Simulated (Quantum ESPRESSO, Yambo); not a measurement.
# P (buckled honeycomb monolayer): changed settings of a GW run in Yambo, part 2 of 2

A base run on P (buckled honeycomb monolayer), then changed inputs.

Yambo 5.3.0; PBE and many-body steps on it, plane waves. Known limits of the many-body steps: not at the basis limit.

So far. Step 2 (Base): The gap on the mesh goes from 1.96 eV to 3.36 eV, a correction of +1.40 eV. Step 4 (More G vectors in the random integration): Against G0W0 in Yambo (9×9×1 mesh, 164 bands, screening to 176.9 eV, Godby-Needs plasmon pole), the gap moves by +0.0002 eV.

## (5) Cutoff typed in the wrong unit

Level of this step: G0W0 on PBE, plane waves, norm-conserving pseudopotentials (Yambo).

gw8.in

```
HF_and_locXC
gw0
dyson
ppa
em1d
rim_cut
rim_w
RandQpts= 3000000
RandGvec= 100 RL
CUTGeo= "slab z"
RandGvecW= 9 RL
EXXRLvcs= 36 Ry
VXCRLvcs= 144 Ry
Chimod= "HARTREE"
% BndsRnXp
 1 | 164 |
%
NGsBlkXp= 13 mRy
% LongDrXp
 1 | 1 | 0 |
%
% GbndRnge
 1 | 164 |
%
DysSolver= "n"
ExtendOut
PPAPntXp= 27.21138 eV
% QPkrange
 7 | 7 | 4 | 7 |
 4 | 4 | 4 | 7 |
 1 | 1 | 4 | 7 |
%
```

On the command line:

```
OMP_NUM_THREADS=1 mpirun -n 8 yambo -F gw8.in -J gw8 -C gw8 > gw8.log
```

Output:

```text
 Yambo, version 5.3.0

 [02] CORE Variables Setup
 =========================

  [... cell, symmetries and grids as in the set-up ...]

  [02.05] Energies & Occupations
  ==============================

  [X] === General ===
  [X] Electronic Temperature                        :  0.000000  0.000000 [eV K]
  [X] Bosonic    Temperature                        :  0.000000  0.000000 [eV K]
  [X] Finite Temperature mode                       : no
  [X] El. density                                   :  0.76504E+23 [cm-3]
  [X] Fermi Level                                   : -2.568510 [eV]

  [X] === Gaps and Widths ===
  [X] Conduction Band Min                           :  1.955189 [eV]
  [X] Valence Band Max                              :  0.000000 [eV]
  [X] Filled Bands                                  :   5
  [X] Empty Bands                                   :     6   347
  [X] Direct Gap                                    :  2.196718 [eV]
  [X] Direct Gap localized at k                     :   4
  [X] Indirect Gap                                  :  1.955189 [eV]
  [X] Indirect Gap between kpts                     :   7   4
  [X] Last valence band width                       :  1.697887 [eV]
  [X] 1st conduction band width                     :  1.800365 [eV]

 [03] Transferred momenta grid and indexing
 ==========================================

 IBZ Q-points                                      :  12
 BZ  Q-points                                      :   81

 K/Q-points units:
 rlu = crystal or reduced units; cc = cartesian coordinates; iku = interal k-units

 Q [ 1]         [rlu]:  0.000000  0.000000  0.000000
 Q [ 2]         [rlu]:  0.78743E-18  0.11111       0.0000
 Q [ 3]         [rlu]:  0.15749E-17  0.22222       0.0000
[...]
X Time ordering                                  : R
  X Hxc Kernel                                     : HARTREE
  X Drude frequency                                :  0.000000  0.000000
  X poles                                          :  100.0000 [o/o]
  RL vectors in the sum                            :   4363
  [r,Vnl] included                                 : yes
  Field direction                                  :  0.707107E-5  0.707107E-5   0.00000
  BZ energy Double Grid                            : no
  BZ energy DbGd points                            : 0
  BZ Q point size factor                           : -1.000000
  X Optical Averaged directions                    : none

 [08] Local Exchange-Correlation + Non-Local Fock
 ================================================

 [VXC] Plane waves :  25727
 [EXS] Plane waves :   3189

 QP @ state[ 1 ] K range:  1  1
 QP @ state[ 1 ] b range:   4   7
 QP @ state[ 2 ] K range:   4   4
 QP @ state[ 2 ] b range:   4   7
 QP @ state[ 3 ] K range:   7   7
 QP @ state[ 3 ] b range:   4   7

 [xc] Functional : Perdew, Burke & Ernzerhof(X)+Perdew, Burke & Ernzerhof(C)
 [xc] LIBXC used to calculate xc functional
  PP Number of Atomic Species                      :  1
  NLCC RL compoments                               :  25727
  PP Number of Atomic Species                      :  1
  NLCC RL compoments                               :  25727
 [WR./gw8//ndb.HF_and_locXC]-----------------------------------------------------
  Brillouin Zone Q/K grids (IBZ/BZ)                :   12   81   12   81
  RL vectors                                       :   4363 [WF]
  Coulomb cutoff potential                         : slab z
  Electronic Temperature                           :  0.000000 [K]
  Bosonic    Temperature                           :  0.000000 [K]
  Green`s function   wavefunctions                 : Perdew, Burke & Ernzerhof(X)+Perdew, Burke & Ernzerhof(C)
  Total number of QP states                        :  12
  Exchange RL vectors                              :   3189

[ERROR] STOP signal received while in[09.01] RIM-W interpolation
[ERROR] G_max 61 for RIM-W is higher than G_max 3 of vX
```

The run stopped with an error.

The program's words: [ERROR] STOP signal received while in[09.01] RIM-W interpolation [ERROR] G_max 61 for RIM-W is higher than G_max 3 of vX

The fault put into this input: cutoff typed in the wrong unit.

## (6) Cutoff typed in the wrong unit

gw9.in, as its differences from gw8.in of step 5:

```diff
@@ -10,3 +10,3 @@
 CUTGeo= "slab z"
-RandGvecW= 9 RL
+RandGvecW= 5 RL
 EXXRLvcs= 36 Ry
```

On the command line:

```
OMP_NUM_THREADS=1 mpirun -n 8 yambo -F gw9.in -J gw9,gw8_W -C gw9 > gw9.log
```

Output:

```text
 Yambo, version 5.3.0

 [02] CORE Variables Setup
 =========================

  [... cell, symmetries and grids as in the set-up ...]

  [02.05] Energies & Occupations
  ==============================

  [X] === General ===
  [X] Electronic Temperature                        :  0.000000  0.000000 [eV K]
  [X] Bosonic    Temperature                        :  0.000000  0.000000 [eV K]
  [X] Finite Temperature mode                       : no
  [X] El. density                                   :  0.76504E+23 [cm-3]
  [X] Fermi Level                                   : -2.568510 [eV]

  [X] === Gaps and Widths ===
  [X] Conduction Band Min                           :  1.955189 [eV]
  [X] Valence Band Max                              :  0.000000 [eV]
  [X] Filled Bands                                  :   5
  [X] Empty Bands                                   :     6   347
  [X] Direct Gap                                    :  2.196718 [eV]
  [X] Direct Gap localized at k                     :   4
  [X] Indirect Gap                                  :  1.955189 [eV]
  [X] Indirect Gap between kpts                     :   7   4
  [X] Last valence band width                       :  1.697887 [eV]
  [X] 1st conduction band width                     :  1.800365 [eV]

 [03] Transferred momenta grid and indexing
 ==========================================

 IBZ Q-points                                      :  12
 BZ  Q-points                                      :   81

 K/Q-points units:
 rlu = crystal or reduced units; cc = cartesian coordinates; iku = interal k-units

 Q [ 1]         [rlu]:  0.000000  0.000000  0.000000
 Q [ 2]         [rlu]:  0.78743E-18  0.11111       0.0000
 Q [ 3]         [rlu]:  0.15749E-17  0.22222       0.0000
[...]
Q [ 8]         [rlu]:  0.111111  0.333333  0.000000
 Q [ 9]         [rlu]:  0.111111  0.444444  0.000000
 Q [10]         [rlu]:  0.222222  0.222222  0.000000
 Q [11]         [rlu]:  0.222222  0.333333  0.000000
 Q [12]         [rlu]:  0.333333  0.333333  0.000000

 [04] Coloumb potential Random Integration (RIM)
 ===============================================

 Summary of Coulomb integrals for non-metallic bands |Q|[au] RIM/Bare

 Q [1] 0.100000E-4 0.926057 * Q [2] 0.129921 0.890942
 Q [6] 0.225030 0.983860 * Q [3] 0.259842 0.996177
 Q [7] 0.343739 1.007555 * Q [4] 0.389764 1.008879
 Q [10] 0.450060 1.008620 * Q [8] 0.468438 1.008403
 Q [5] 0.519685 1.007554 * Q [11] 0.566313 1.006673
 Q [9] 0.595374 1.006191 * Q [12] 0.675090 1.004959
 Non-periodic chartesian directions : none
 Optical renormalization            :  26.45617 [au]
 Polarizability dimension           : length

 [05] Coloumb potential CutOff slab z
 ====================================

 [WARNING] [Xp] User bands 1-164 break level degeneracy

 [06] Dipoles
 ============

  [06.01] Setup: observables and procedures
  =========================================

 [07] Dynamic Dielectric Matrix (PPA)
 ====================================

 [08] Local Exchange-Correlation + Non-Local Fock
 ================================================

 [VXC] Plane waves :  25727
 [EXS] Plane waves :   3189

 QP @ state[ 1 ] K range:  1  1
 QP @ state[ 1 ] b range:   4   7
 QP @ state[ 2 ] K range:   4   4
 QP @ state[ 2 ] b range:   4   7
 QP @ state[ 3 ] K range:   7   7

[ERROR] STOP signal received while in[09.01] RIM-W interpolation
[ERROR] G_max 35 for RIM-W is higher than G_max 3 of vX
```

The run stopped with an error.

The program's words: [ERROR] STOP signal received while in[09.01] RIM-W interpolation [ERROR] G_max 35 for RIM-W is higher than G_max 3 of vX

The fault put into this input: cutoff typed in the wrong unit.

## (7) Side by side

```csv
run,mesh,bands,screening cutoff (eV),DFT gap (eV),gap on the mesh (eV),direct (eV)
base,9×9×1,164,176.9,1.955,3.355,3.699
scissors in G,9×9×1,164,176.9,1.955,3.484,3.834
more G vectors in the random integration,9×9×1,164,176.9,1.955,3.355,3.699
```

## (8) Summary of results

```
base                                     : 3.355 eV
scissors in G                            : 3.484 eV
more G vectors in the random integration : 3.355 eV
known limits                             : not at the basis limit
```

In words: Scissors in G: +0.129 eV against base (keys changed: GfnQP_E). More G vectors in the random integration: no change against base (keys changed: RandGvec). Bands and cutoff are finite, so the gap is not at the basis limit. The miss can reach some tenths of an eV and take either sign; the mesh is an error of its own. In the G0W0 runs levels were corrected at 3 k points alone, so a gap called «on the mesh» is the least over those, and an edge elsewhere would be missed.

[Paths, hosts, dates, memory and timing lines, banners, echoed tables and standing remarks are left out of the program output.]

[Logs are printed without paths, hosts, clocks, repeated set-up lines and the standing remarks that a program may print on its own settings, such as how far it seeks lower states.]

[Runs of the session that timed out or met a known fault of the program may be left out.]

[Hosts, paths, dates, database ids (printed as entryN), source tags and the programs' standing remarks are cut or masked in the printed files.]

[This study's Quantum ESPRESSO runs used version 7.5.]
